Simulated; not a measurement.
# B on Cu(100): change of the work function, part 2 of 2

How does B on the hollow site change the work function of Cu(100) as the layer fills?

Plane-wave DFT, PBE, built-in PAW.

So far, work function, upper face (eV): step 2 (the clean slab) 4.57; step 3 (37 atoms, coverage 0.111 ML, cell 3x3) 4.83; step 4 (17 atoms, coverage 0.25 ML, cell 2x2) 5.11.

## (5) The covered slab, k-mesh 6×6×1, coverage 0.5 ML

System of this step: Cu8B (B/Cu(100)). The cell holds 18 atoms: 16 Cu and 2 B. Its edges and angles: a = 5.105 Å, b = 5.105 Å, c = 24.719 Å, α = 90.0°, β = 90.0°, γ = 90.0°. Vacuum lies along c.

input.yaml reads:

```yaml
crystal:
  lattice:
    - [5.1053109602, 0.0, 0.0]
    - [0.0, 5.1053109602, 0.0]
    - [0.0, 0.0, 24.7186270324]
  atoms:
    - { symbol: Cu, position: [0.25, 0.25, 0.3640978922] }
    - { symbol: Cu, position: [0.0, 0.0, 0.4371197472] }
    - { symbol: Cu, position: [0.25, 0.25, 0.5114090651] }
    - { symbol: Cu, position: [0.0, 0.0, 0.583283589] }
    - { symbol: Cu, position: [0.25, 0.75, 0.3640978922] }
    - { symbol: Cu, position: [0.0, 0.5, 0.4371197472] }
    - { symbol: Cu, position: [0.25, 0.75, 0.5114090651] }
    - { symbol: Cu, position: [0.0, 0.5, 0.583283589] }
    - { symbol: Cu, position: [0.75, 0.25, 0.3640978922] }
    - { symbol: Cu, position: [0.5, 0.0, 0.4371197472] }
    - { symbol: Cu, position: [0.75, 0.25, 0.5114090651] }
    - { symbol: Cu, position: [0.5, 0.0, 0.583283589] }
    - { symbol: Cu, position: [0.75, 0.75, 0.3640978922] }
    - { symbol: Cu, position: [0.5, 0.5, 0.4371197472] }
    - { symbol: Cu, position: [0.75, 0.75, 0.5114090651] }
    - { symbol: Cu, position: [0.5, 0.5, 0.583283589] }
    - { symbol: B, position: [0.25, 0.25, 0.6359021078] }
    - { symbol: B, position: [0.75, 0.75, 0.6359021078] }
kpoints:
  mp_grid: { grid: [6, 6, 1] }
hamiltonian:
  xc: pbe
scf:
  occupations: { method: fermi_dirac, width: 0.1 }
  convergence: { dr2_threshold: 1.0e-08 }
efield:
  axis: 3
  dipole_correction: true
  ramp_position: 0.97
  ramp_width: 0.06
relax:
  f_tol: 0.02
  max_steps: 60
  constraints: [{ sites: [0, 1, 4, 5, 8, 9, 12, 13] }]
output:
  dos: { projected: true, e_range: [-8, 4] }
  write_potential: true
  write_density: true
  volumetric_format: npy
  elf: true
```

Launch:

```
> dft run input.yaml --threads 4 --pin off --max-ram 16384MiB --backend cpu --events-out ev --progress --plain --runs-dir out
```

Elapsed: 4.6 min, on 4 threads of Arm Neoverse V2, shared host; peak memory 3.1 GiB; 18 min of CPU time.

Step by step:

```csv
step,energy less that of the first step (eV),largest force component (eV/Å)
1,0.0000,2.3118
2,-0.7730,1.8201
3,-1.4608,0.4735
4,-1.5014,0.1635
5,-1.5092,0.0244
6,-1.5093,0.0058
```

Forces are held to the 16 operations that the run works with; a distortion that breaks them can't arise in this run.

The atoms that moved most (Å):

```csv
atom,dx,dy,dz,length
B18,0.000,0.000,-0.455,0.455
B17,0.000,0.000,-0.455,0.455
Cu4,0.000,0.000,0.097,0.097
Cu8,0.000,0.000,0.097,0.097
Cu16,0.000,0.000,0.097,0.097
Cu12,0.000,0.000,0.097,0.097
Cu7,0.000,0.000,-0.017,0.017
Cu11,0.000,0.000,-0.017,0.017
```

Final coordinates:

```xyz
18
Lattice="5.1053 0.0000 0.0000 0.0000 5.1053 0.0000 0.0000 0.0000 24.7186" Properties=species:S:1:pos:R:3
Cu    1.2763    1.2763    9.0000
Cu    0.0000    0.0000   10.8050
Cu    1.2763    1.2763   12.6523
Cu    0.0000    0.0000   14.5149
Cu    1.2763    3.8290    9.0000
Cu    0.0000    2.5527   10.8050
Cu    1.2763    3.8290   12.6241
Cu    0.0000    2.5527   14.5149
Cu    3.8290    1.2763    9.0000
Cu    2.5527    0.0000   10.8050
Cu    3.8290    1.2763   12.6241
Cu    2.5527    0.0000   14.5149
Cu    3.8290    3.8290    9.0000
Cu    2.5527    2.5527   10.8050
Cu    3.8290    3.8290   12.6523
Cu    2.5527    2.5527   14.5149
B     1.2763    1.2763   15.2636
B     3.8290    3.8290   15.2636
```

The relaxation took 6 steps and lowered the energy by 1.5 eV; the largest force on the free atoms ends at 0.0058 eV/Å.

The covered face has 5.28 eV, +0.71 eV against the clean one; the bare back face has moved by -0.05 eV, a measure of how thin the slab is.

## (6) Adsorbate added, k-mesh 12×12×1, coverage 1 ML

System of this step: Cu4B (B/Cu(100)). The cell holds 5 atoms: 4 Cu and 1 B. Its edges and angles: a = 2.553 Å, b = 2.553 Å, c = 24.719 Å, α = 90.0°, β = 90.0°, γ = 90.0°. Vacuum lies along c.

input.yaml, the sections that differ from step 5:

```yaml
crystal:
  lattice:
    - [2.5526554801, 0.0, 0.0]
    - [0.0, 2.5526554801, 0.0]
    - [0.0, 0.0, 24.7186270324]
  atoms:
    - { symbol: Cu, position: [0.5, 0.5, 0.3640978922] }
    - { symbol: Cu, position: [0.0, 0.0, 0.4371197472] }
    - { symbol: Cu, position: [0.5, 0.5, 0.5114090651] }
    - { symbol: Cu, position: [0.0, 0.0, 0.583283589] }
    - { symbol: B, position: [0.5, 0.5, 0.6359021078] }
kpoints:
  mp_grid: { grid: [12, 12, 1] }
relax:
  f_tol: 0.02
  max_steps: 60
  constraints: [{ sites: [0, 1] }]
output:
  write_potential: true
  write_density: true
  volumetric_format: npy
# hamiltonian, scf, efield: as in step 5
```

It took 39 s on 4 threads; peak memory 0.6 GiB; 2.5 min of CPU time.

The steps of the relaxation:

```csv
step,energy less that of the first step (eV),largest force component (eV/Å)
1,0.0000,1.3706
2,-0.0845,1.1752
3,-0.3011,0.2456
4,-0.3144,0.0524
5,-0.3150,0.0045
```

Forces are held to the 8 operations that the run works with; a distortion that breaks them can't arise in this run.

The atoms that moved most (Å):

```csv
atom,dx,dy,dz,length
B5,0.000,0.000,-0.381,0.381
Cu4,0.000,0.000,0.124,0.124
Cu3,0.000,0.000,-0.008,0.008
```

Final coordinates:

```xyz
5
Lattice="2.5527 0.0000 0.0000 0.0000 2.5527 0.0000 0.0000 0.0000 24.7186" Properties=species:S:1:pos:R:3
Cu    1.2763    1.2763    9.0000
Cu    0.0000    0.0000   10.8050
Cu    1.2763    1.2763   12.6333
Cu    0.0000    0.0000   14.5419
B     1.2763    1.2763   15.3380
```

Running mean over 1.805 Å of the planar mean; the ramp of the sawtooth is left out. The electron's electrostatic potential energy less the Fermi level by z:

| z (Å) | electron's electrostatic potential energy less the Fermi level (eV) |
| --- | --- |
| 3.5 | 4.44 |
| 4.0 | 4.44 |
| 4.5 | 4.44 |
| 5.0 | 4.44 |
| 5.5 | 4.43 |
| 6.0 | 4.41 |
| 6.5 | 4.32 |
| 7.0 | 3.99 |
| 7.5 | 2.60 |
| 8.0 | -1.50 |
| 8.5 | -6.23 |
| 9.0 | -8.31 |
| 9.5 | -8.65 |
| 10.0 | -8.74 |
| 10.5 | -8.80 |
| 11.0 | -8.75 |
| 11.5 | -8.58 |
| 12.0 | -8.60 |
| 12.5 | -8.76 |
| 13.0 | -8.57 |
| 13.5 | -8.49 |
| 14.0 | -9.90 |
| 14.5 | -13.3 |
| 15.0 | -14.1 |
| 15.5 | -9.67 |
| 16.0 | -3.61 |
| 16.5 | 1.32 |
| 17.0 | 3.54 |
| 17.5 | 4.11 |
| 18.0 | 4.25 |
| 18.5 | 4.28 |
| 19.0 | 4.29 |
| 19.5 | 4.29 |
| 20.0 | 4.29 |
| 20.5 | 4.29 |
| 21.0 | 4.29 |
| 21.5 | 4.29 |

The relaxation took 5 steps and lowered the energy by 0.32 eV; the largest force on the free atoms ends at 0.0045 eV/Å.

The covered face has 4.29 eV, -0.28 eV against the clean one; the bare back face has moved by -0.14 eV, a measure of how thin the slab is.

## (7) Work function against coverage

This step: plane-wave DFT, PBE, built-in PAW; work function against coverage.

The runs are now put side by side.

This step gave:

```yaml
work_function_of_the_clean_face: 4.571 eV
largest_change_of_the_work_function: 0.7055 eV
```

The work function of the covered face by coverage:

```csv
coverage (adsorbates/nm²),work function of the covered face (eV)
0.00,4.57
1.71,4.83
3.84,5.11
7.67,5.28
15.35,4.29
```

The dipole per adsorbate comes from the change of the cell's dipole. Coverage, by row:

```csv
coverage (1/nm²),coverage (ML),work function (eV),change (eV),"dipole per adsorbate, positive end outwards (debye)",mean height of the added atoms over the highest substrate atom (Å)
1.705,0.1111,4.831,0.2605,-0.439,0.3996
3.837,0.25,5.112,0.5417,-0.38,0.3907
7.673,0.5,5.276,0.7055,-0.261,0.7487
15.35,1,4.291,-0.2794,0.024,0.7961
```

## (8) What came out

```
work function of the clean face                        : 4.57 eV
work function at 0.11 ML                               : 4.83 eV
work function at 0.25 ML                               : 5.11 eV
work function at 0.5 ML                                : 5.28 eV
work function at 1 ML                                  : 4.29 eV
dipole per adsorbate at 0.11 ML, positive end outwards : -0.44 D
```

What this shows: B raises the work function of Cu(100) at the lowest coverage, by 0.26 eV: the adsorbate layer has its negative end outwards. The change reverses its sign between the lowest and the highest coverage, while the adsorbate's height goes from 0.4 to 0.8 Å. The slab has 4 layers, at the tabulated experimental lattice constant, one starting site was run, and quantum-size effects of a slab this thin can reach one or two tenths of an eV.

[Logs are printed without paths, hosts, clocks, repeated set-up lines and the standing remarks that a program may print on its own settings, such as how far it seeks lower states.]

[Hosts, paths, dates, database ids (printed as entryN), source tags and the programs' standing remarks are cut or masked in the printed files.]

[Maps of the electrostatic potential energy from the program leave out the sawtooth potential of an applied field or a dipole correction, so their vacuum need not be flat; planar profiles and work functions include it.]
